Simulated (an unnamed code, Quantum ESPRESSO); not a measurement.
# Evanescent states of CsCl, caesium chloride type, lattice constant set to 4.137 Å, part 4 of 4

How good a tunnel barrier is CsCl, caesium chloride type, lattice constant set to 4.137 Å?

Quantum ESPRESSO 7.5; plane-wave DFT, LDA, GBRV ultrasoft pseudopotentials; cross-check by the unnamed code with PAW datasets.

So far. Step 2 (Self-consistent run): The run needed 7 iterations to bring the estimated error under 1e-09 Ry.

The structure was built from a prototype and need not be the compound's stable phase.

### Step 6. The same in the unnamed code

As a check, the same structure is run in the unnamed code.

Level of this step: plane-wave DFT, LDA, unnamed-code PAW (unnamed code).

Input file input.yaml:

```yaml
crystal:
  lattice:
    - [4.137, 0.0, 0.0]
    - [0.0, 4.137, 0.0]
    - [0.0, 0.0, 4.137]
  atoms:
    - { symbol: Cs, position: [0.0, 0.0, 0.0] }
    - { symbol: Cl, position: [0.5, 0.5, 0.5] }
kpoints:
  mp_grid: { grid: [6, 6, 6] }
hamiltonian:
  xc: lda
scf:
  occupations: { method: fixed }
  convergence: { dr2_threshold: 1.0e-09 }
output:
  transmission:
    leads: [[0, 0]]
    kpoints: [[0, 0], [0.5, 0], [0.5, 0.5], [0.25, 0]]
    e_range: [-1.92, 7.44]
    de: 0.24
```

Command:

```console
$ dft run input.yaml --threads 2 --pin off --max-ram 4096MiB --backend cpu --events-out ev --progress --plain --runs-dir out
```

Numbers of over 12 decimals in the logs are rounded to 6 here.

Output:

```text
Engine: dft, x86_64-unknown-linux-gnu
Pseudopotentials: kind: paw
Pseudopotential: Cs, paw, valence charge 9, recommended cutoff 420 eV (normal), Cs.paw
Pseudopotential: Cl, paw, valence charge 7, recommended cutoff 420 eV (normal), Cl.paw
Functional definition: SPW92
  exchange = slater_x
  correlation = pw_c
Crystal: 2 atoms, lattice volume = 70.804 Å³
Basis set: ecut = 420 eV, 1357 PW (Γ)
Bands: 12, of which v1, the nominal top of the filled ones, is band 8 counted from 1 (7 counted from 0)
Symmetry: 48 space group operations
Space group: Pm-3m (ITA 221), of the structure as read, at distance tolerance 4.1e-5 Å
k-points: 20 of 216
Non-local potential: Cs, projectors of the file, l = 0: 3, l = 1: 2, l = 2: 2, l = 3: 2
Non-local potential: Cl, projectors of the file, l = 0: 2, l = 1: 2, l = 2: 2
PAW form: soft (Blöchl's): semilocal exchange-correlation on the pseudo side does not see the compensation charge
PAW frozen core: Cs, regenerated for the run's functional, and the local potential with it (the file was generated under x = pbe(κ = 0.804, μ = 0.219515), c = pbe(β = 0.066725))
PAW frozen core: Cl, regenerated for the run's functional, and the local potential with it (the file was generated under x = pbe(κ = 0.804, μ = 0.219515), c = pbe(β = 0.066725))
PAW one-centre angular grid: Cs, 194 points (default); XC on 64 Gauss nodes
PAW one-centre angular grid: Cl, 110 points (default); XC on 64 Gauss nodes
Initial density: superposition of atomic densities (neutral atoms: chi_scale 0, normalization atom), corrected by the library's trained network
Initial wavefunctions: pseudopotential atomic-orbital guess
Functional: x = slater, c = lda
SCF iter   1: F=—  HF=-6552.922176 eV  |F-HF|=—  |Δ(HF+E_count)|=         —  Δρ=5.37e-3  dr2=2.51e-2  ethr=1.77e-3  ⟨swp⟩=5.2  Hψ=1325  notcnv=0  defer=32
preconditioner: auto → none  [insulator: Δε(μ)=4.667 eV  Ē_g=11.817 eV  n_scr=6 (ndim 8)  ℏωp=16.5 eV  f_vac=0.000  ε∞_Penn≈3.0]
SCF iter   2: F=—  HF=-6552.915143 eV  |F-HF|=—  |Δ(HF+E_count)|=   7.03e-3  Δρ=2.51e-3  dr2=2.56e-3  ethr=1.57e-4  ⟨swp⟩=2.4  Hψ=529  notcnv=0  defer=35
SCF iter   3: F=—  HF=-6552.914525 eV  |F-HF|=—  |Δ(HF+E_count)|=   6.17e-4  Δρ=1.03e-3  dr2=5.01e-4  ethr=1.60e-5  ⟨swp⟩=2.0  Hψ=383  notcnv=0  defer=35
SCF iter   4: F=—  HF=-6552.914417 eV  |F-HF|=—  |Δ(HF+E_count)|=   1.08e-4  Δρ=5.25e-5  dr2=9.51e-7  ethr=3.13e-6  ⟨swp⟩=1.5  Hψ=278  notcnv=0  defer=14
SCF iter   5: F=—  HF=-6552.914419 eV  |F-HF|=—  |Δ(HF+E_count)|=   2.04e-6  Δρ=1.69e-5  dr2=8.51e-8  ethr=5.94e-9  ⟨swp⟩=2.3  Hψ=419  notcnv=0  defer=5
SCF iter   6: F=—  HF=-6552.914419 eV  |F-HF|=—  |Δ(HF+E_count)|=   2.46e-9  Δρ=2.34e-6  dr2=6.69e-9  ethr=5.32e-10  ⟨swp⟩=2.5  Hψ=407  notcnv=0  defer=5
SCF iter   7: F=-6552.914419 eV  HF=-6552.914419 eV  |F-HF|=1.78e-10  |Δ(HF+E_count)|=   2.25e-9  Δρ=5.12e-7  dr2=2.67e-10  ethr=6.25e-12  ⟨swp⟩=5.2  Hψ=1077  notcnv=0
SCF 1 converged in 7 iterations: F = -6552.914419 eV  dr2 = 2.67e-10
  greatest PAW one-centre occupation: 0.928 electrons in one spin orbital (limit 2), on the Cs atom at site 0 (counted from 0), in its partial waves of l = 0
transmission: 6 of 24 steps passed
transmission: 12 of 24 steps passed
transmission: 18 of 24 steps passed
transmission: 24 of 24 steps passed
SCF converged after 7 iterations
Free energy (F): -6552.914419 eV
Harris-Foulkes:  -6552.914419 eV  (|F-HF|=1.78e-10)
Internal energy: -6552.914419 eV  (E = F + TS)
E sigma→0 (E₀):  -6552.914419 eV
Fermi energy:    2.646980 eV
--- Per-component energies (eV) ---
  E_band       = -59.858335
  E_kinetic    = 303.572224
  E_local      = -432.992754  (includes V_loc(G=0)·N_el)
  E_nonlocal   = 62.696498
  E_hartree    = 138.506295
  E_xc         = -279.271292
  E_vxc        = -248.798234  (∫ρ·V_xc dr)
  E_paw        = -5528.109534  (= ΣΔE_a)
  E_vpaw       = -21.349091  (= ΣTr[D̂ρ^β])
  E_aug_tail   = 0.000098  (compensation charges beyond the density's cutoff)
  E_ewald      = -817.777002
  E_core_change = 0.461048  (= ΣΔE_core)
  E_smearing   = -0.000000  (= −TS)
  E_closure    = 0.000000  (closes the sum)
  Σ components = -6552.914419   (vs F -6552.914419, Δ=0.00e0)
--- Band table (eV; the first three rows and the last of 20) ---
  k-point 0: bands = [... 4 lower, -3.1781, 2.6470, 2.6470, 2.6470, 7.4466, 7.7984, 7.7984, 12.5623]
  k-point 1: bands = [... 4 lower, -3.1429, 2.2776, 2.5903, 2.5903, 7.9824, 8.0863, 8.4485, 12.3035]
  k-point 2: bands = [... 4 lower, -3.0701, 1.6808, 2.4719, 2.4719, 8.4685, 9.2791, 10.0779, 12.0368]
  k-point 19: bands = [... 4 lower, -3.7232, 1.5228, 1.5228, 1.5228, 10.9412, 10.9412, 10.9412, 12.7174]
--- Transmission ---
  basis      : 145 plane waves across, 6 finite elements along
  points     : 4, as listed
  energies   : 40 from -1.920000 to 7.440000 eV about the Fermi level, 0.240000 eV apart; the leads are filled to 2.399819 eV, and channels, transmission and decay are at 2.400000 eV
  crystal 0  : Cs1Cl1, at the sites [0, 0], period 4.1370 Å: whole cells are its period
    offset         : up to 0.0000 Å between an atom of the period and one for which it stands
    channels       : 0.000000e0 a spin
    conductance    : none, the energies end too early or step too widely for 300 K: set another output.transmission.e_range or a lower de, or, where they end at an eighth of basis.ecutwfc, a higher one
    slowest decay  : 0.3483 /Å at (0.0000, 0.0000)
```

Run time: 12 s. Hardware: 2 threads of Intel Xeon Platinum 8375C at 2.90GHz (Ice Lake), shared host; peak memory 0.46 GiB.

Numbers from this step:

```
free energy                                      : -6552.9144 eV
symmetry operations                              : 48
slowest decay at the grid energy nearest mid-gap : 0.3483 Å⁻¹
peak of the smallest κ at the zone centre        : 0.3503 Å⁻¹
peak of the smallest κ at (1/2, 0)               : 0.5874 Å⁻¹
peak of the smallest κ at (1/2, 1/2)             : 0.3970 Å⁻¹
peak of the smallest κ at (1/4, 0)               : 0.4953 Å⁻¹
valence top, on the run's zero                   : 2.647 eV
```

K across = (0, 0) in the cell's reciprocal vectors; values within 0.0025 1/Å of each other count once, columns are sorted by size at each energy, a dash where no further value was kept. The Im kz of the slowest decaying states by energy, zero at the highest filled level of the SCF mesh:

```
energy (eV)  decay 1 (Å⁻¹)  decay 2 (Å⁻¹)  decay 3 (Å⁻¹)
      -1.92          0.388          0.587          0.745
      -1.68          0.320          0.587          0.720
      -1.20          0.582          0.651           1.36
      -0.96          0.579          0.600           1.34
      -0.72          0.528          0.575           1.31
      -0.24         0.0537          0.564           1.26
       0.00        0.00286          0.557           1.23
       0.24          0.176          0.451          0.550
       0.72          0.275          0.533          0.716
       0.96          0.302          0.524          0.834
       1.20          0.322          0.514          0.948
       1.68          0.344          0.491          0.958
       1.92          0.349          0.478          0.959
       2.16          0.350          0.464          0.951
       2.64          0.343          0.434          0.875
       2.88          0.335          0.417          0.835
       3.36          0.308          0.378          0.746
       3.60          0.288          0.356          0.696
       3.84          0.264          0.331          0.643
       4.32          0.196          0.271          0.517
       4.56          0.141          0.231          0.439
       4.80          0.180          0.341          0.861
       5.28          0.831           1.22           1.23
       5.52          0.814           1.19           1.20
       5.76          0.796           1.16           1.17
       6.24         0.0744          0.758           1.11
       6.48          0.169          0.737           1.07
       6.72          0.208          0.715           1.04
       7.20          0.235          0.665          0.962
       7.44          0.104          0.233          0.638
```

K across = (0, 0) in the cell's reciprocal vectors. The Re kz of states that move upwards by energy, zero at the highest filled level of the SCF mesh:

```
energy (eV)  channel 1 (Å⁻¹)  channel 2 (Å⁻¹)  channel 3 (Å⁻¹)
      -1.92                -                -                -
      -1.68                -                -                -
      -1.20           -0.688                -                -
      -0.96           -0.503                -                -
      -0.72           -0.394                -                -
      -0.24           -0.197                -                -
       0.00                -                -                -
       0.24                -                -                -
       0.72                -                -                -
       0.96                -                -                -
       1.20                -                -                -
       1.68                -                -                -
       1.92                -                -                -
       2.16                -                -                -
       2.64                -                -                -
       2.88                -                -                -
       3.36                -                -                -
       3.60                -                -                -
       3.84                -                -                -
       4.32                -                -                -
       4.56                -                -                -
       4.80          0.00621                -                -
       5.28            0.111            0.211            0.215
       5.52            0.189            0.271            0.363
       5.76            0.245            0.323            0.478
       6.24            0.331            0.422                -
       6.48            0.369            0.473                -
       6.72            0.405            0.527                -
       7.20            0.473            0.670                -
       7.44            0.508                -                -
```

K across = (1/2, 0) in the cell's reciprocal vectors; values within 0.0025 1/Å of each other count once, columns are sorted by size at each energy, a dash where no further value was kept. Im kz of the slowest decaying states against energy, zero at the highest filled level of the SCF mesh:

```
energy (eV)  decay 1 (Å⁻¹)  decay 2 (Å⁻¹)  decay 3 (Å⁻¹)
      -1.92          0.343          0.756           1.00
      -1.68          0.296          0.729          0.967
      -1.44          0.218          0.697          0.909
      -1.20          0.658          0.841          0.941
      -0.96          0.609          0.761          0.907
      -0.72          0.537          0.658          0.874
      -0.48          0.328          0.438          0.505
      -0.24         0.0653          0.249          0.600
       0.00          0.253          0.355          0.640
       0.24          0.424          0.441          0.489
       0.72          0.510          0.521          0.648
       0.96          0.538          0.543          0.676
       1.20          0.558          0.671              -
       1.44          0.571          0.653          0.668
       1.68          0.579          0.582          0.635
       1.92          0.584          0.587          0.617
       2.16          0.587          0.600          0.639
       2.40          0.583          0.586          0.625
       2.64          0.565          0.581          0.589
       2.88          0.548          0.573          0.587
       3.12          0.529          0.562          0.573
       3.36          0.511          0.549          0.552
       3.60          0.492          0.529          0.532
       3.84          0.471          0.503          0.511
       4.08          0.450          0.475          0.488
       4.32          0.428          0.443          0.459
       4.56          0.404          0.408          0.426
       4.80          0.368          0.378          0.386
       5.28          0.264          0.268          0.317
       5.52          0.162          0.188          0.279
       5.76          0.233          0.481          0.555
       6.00          0.166          0.465          0.523
       6.24          0.448          0.489          0.513
       6.48          0.118          0.428          0.451
       6.72          0.156          0.407          0.436
       6.96          0.160          0.362          0.384
       7.20          0.129          0.306          0.333
       7.44          0.221          0.237          0.260
```

K across = (1/2, 1/2) in the cell's reciprocal vectors; values within 0.0025 1/Å of each other count once, columns are sorted by size at each energy, a dash where no further value was kept. Table of Im kz of the slowest decaying states by energy, zero at the highest filled level of the SCF mesh:

```
energy (eV)  decay 1 (Å⁻¹)  decay 2 (Å⁻¹)  decay 3 (Å⁻¹)
      -1.92          0.433          0.450          0.560
      -1.68          0.368          0.390          0.562
      -1.44          0.283          0.307          0.562
      -1.20          0.142          0.158          0.562
      -0.96          0.560              -              -
      -0.72          0.558              -              -
      -0.48          0.555              -              -
      -0.24          0.247          0.551           1.49
       0.00         0.0984          0.350          0.547
       0.24          0.211          0.418          0.541
       0.72          0.309          0.510          0.528
       0.96          0.337          0.521          0.544
       1.20          0.357          0.512          0.573
       1.44          0.373          0.503          0.598
       1.68          0.384          0.493          0.620
       1.92          0.391          0.482          0.640
       2.16          0.395          0.471          0.658
       2.40          0.397          0.458          0.674
       2.64          0.396          0.445          0.690
       2.88          0.393          0.430          0.705
       3.12          0.387          0.414          0.720
       3.36          0.380          0.397          0.736
       3.60          0.370          0.378          0.755
       3.84          0.357          0.780          0.963
       4.08          0.336          0.342          0.838
       4.32          0.311          0.324          0.840
       4.56          0.284          0.302          0.823
       4.80          0.252          0.276          0.805
       5.28          0.168          0.203          0.764
       5.52         0.0989          0.147          0.742
       5.76          0.717           1.47              -
       6.00          0.691           1.45              -
       6.24          0.662           1.42           1.49
       6.48          0.630           1.40           1.47
       6.72          0.594           1.37           1.44
       6.96          0.553           1.35           1.41
       7.20          0.504           1.32           1.38
       7.44          0.440           1.30           1.36
```

K across = (1/4, 0) in the cell's reciprocal vectors; values within 0.0025 1/Å of each other count once, columns are sorted by size at each energy, a dash where no further value was kept. The Im kz of the slowest decaying states by energy, zero at the highest filled level of the SCF mesh:

```
energy (eV)  decay 1 (Å⁻¹)  decay 2 (Å⁻¹)  decay 3 (Å⁻¹)
      -1.92          0.507          0.640          0.857
      -1.68          0.495          0.602          0.843
      -1.44          0.476          0.555          0.825
      -1.20          0.448          0.492          0.802
      -0.96          0.393          0.399          0.771
      -0.72          0.247          0.367          0.728
      -0.48          0.293          0.319          0.658
      -0.24          0.390          0.480          0.805
       0.00          0.228          0.496          0.653
       0.24          0.342          0.565          0.766
       0.72          0.433          0.660          0.761
       0.96          0.457          0.690          0.713
       1.20          0.474          0.675          0.711
       1.44          0.485          0.645          0.724
       1.68          0.492          0.621          0.732
       1.92          0.495          0.600          0.735
       2.16          0.495          0.582          0.734
       2.40          0.490          0.567          0.731
       2.64          0.482          0.555          0.725
       2.88          0.470          0.543          0.717
       3.12          0.455          0.533          0.707
       3.36          0.437          0.523          0.695
       3.60          0.418          0.512          0.681
       3.84          0.396          0.500          0.665
       4.08          0.371          0.487          0.646
       4.32          0.344          0.472          0.626
       4.56          0.314          0.455          0.603
       4.80          0.278          0.434          0.578
       5.28          0.177          0.379          0.515
       5.52         0.0640          0.337          0.474
       5.76          0.267          0.422          0.502
       6.00         0.0970          0.349          0.399
       6.24          0.177          0.290          0.351
       6.48          0.139          0.218          0.364
       6.72          0.146          0.351          0.536
       6.96          0.286          0.343          0.500
       7.20          0.328          0.343          0.460
       7.44          0.339          0.415           1.31
```

### Step 7. Worked from the printed numbers

T falls as exp(−2κd). With κ = 0.349 1/Å, 10 Å of barrier pass exp(−2 × 0.349 × 10) = 9.3e-4 of that channel, interfaces aside.

### Step 8. Outcome

```
gap on the SCF mesh                                                  : 4.80 eV
smallest κ at mid-gap among the four k points, at the zone centre    : 0.349 Å⁻¹
peak of the smallest κ in the stop band at the zone centre           : 0.351 Å⁻¹
peak of the smallest κ in the stop band at (1/2, 0)                  : 0.587 Å⁻¹
peak of the smallest κ in the stop band at (1/2, 1/2)                : 0.398 Å⁻¹
peak of the smallest κ in the stop band at (1/4, 0)                  : 0.496 Å⁻¹
energy of the peak at the zone centre, over the highest filled level : 2.16 eV
peak at the zone centre by unnamed                                   : 0.350 Å⁻¹
```

With a gap of 4.80 eV on the mesh, the smallest κ at mid-gap among the four k points, at the zone centre is 0.349 Å⁻¹ (LDA, GBRV ultrasoft). For a barrier with the Fermi level at mid-gap the slowest state found, at the zone centre, loses a factor of ten in probability every 3.3 Å or so. Stop bands away from the zone centre are mostly wider than the gap, so their peaks can lie above the conduction bottom. At the zone centre pwcond's peak is 0.351 and the unnamed code's 0.350 1/Å, 0 % apart. A semilocal gap is too small, often by a third to a half and by more in narrow-gap crystals, so real barriers decay faster. Spin-orbit coupling is left out; depending on the atoms that carry the levels of interest, it can split and shift them by tens to hundreds of meV.

[Logs are printed without paths, hosts, clocks, repeated set-up lines and the standing remarks that a program may print on its own settings, such as how far it seeks lower states.]

[Hosts, paths, dates, database ids (printed as entryN), source tags and the programs' standing remarks are cut or masked in the printed files.]

[Maps of the electrostatic potential energy from the unnamed code leave out the sawtooth potential of an applied field or a dipole correction, so their vacuum need not be flat; planar profiles and work functions include it.]
